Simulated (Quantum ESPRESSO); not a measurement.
# AlN, rock salt: the electronic dielectric constant against change of volume

How does ε∞, from linear response (ph.x, fixed occupations, ions clamped), follow the change of volume? The symmetry of the cell is held, so distortions that would lower it, which this phase may prefer, aren't tested.

Calculated with Quantum ESPRESSO 7.5, PBEsol, GBRV 1.5 ultrasoft potentials, cutoff 680 eV, Fermi–Dirac smearing 0.02 eV, k-mesh 12×12×12, no spin polarisation, no spin-orbit coupling.

Reference cell, relaxed at zero pressure with PBEsol (Fm-3m): a = 2.8627 Å, b = 2.8627 Å, c = 2.8627 Å, α = 60.00°, β = 60.00°, γ = 60.00°.

```csv
atom,x,y,z
Al,0.0000,0.0000,0.0000
N,0.5000,0.5000,0.5000
```

| change of volume (%) | V (Å³/atom) | ε∞ | gap (eV) |
| --- | --- | --- | --- |
| −6 | 7.797 | 5.006 | 5.040 |
| −4 | 7.963 | 5.065 | 4.836 |
| −2 | 8.129 | 5.127 | 4.638 |
| 0 | 8.294 | 5.192 | 4.449 |
| 2 | 8.460 | 5.260 | 4.266 |
| 6 | 8.792 | 5.407 | 3.920 |

**Question.** Give the ε∞ and the long-wavelength refractive index at x = 4, a row left out above (x is the first column).

Least squares with ε = e0 + e1 x + e2 x² gives e0 = 5.1920, e1 = 0.033393 and e2 = 0.0004048. At x = 4 this is 5.332, so n = √ε = 2.309. The run itself gives 5.332, so the estimate misses by 0.000, a rounding's worth.

Along the table the mean ε∞ rises wherever the smallest gap falls, which need not be its cause. Semilocal functionals tend to give ε∞ too large, the k-mesh wasn't converged for it (a zone-centred mesh of this size overestimates it where the gap is small), and polar lattice vibrations add to the static constant, which isn't calculated here.

Measured cost of this study's runs, whether or not they are used above (Quantum ESPRESSO's pw.x, PBEsol, AlN, 2 atoms, k-mesh 12×12×12, cutoff 680.3 eV), all on 4 MPI ranks of Arm Neoverse V1, shared host:

| run | runs | wall time |
| --- | --- | --- |
| cell relaxation | 1 | 4.4 s |
| relaxation of atoms, bands at fixed density and linear response | 7 | 12 to 13 s each |

[Logs are printed without paths, hosts, clocks, repeated set-up lines and the standing remarks that a program may print on its own settings, such as how far it seeks lower states.]
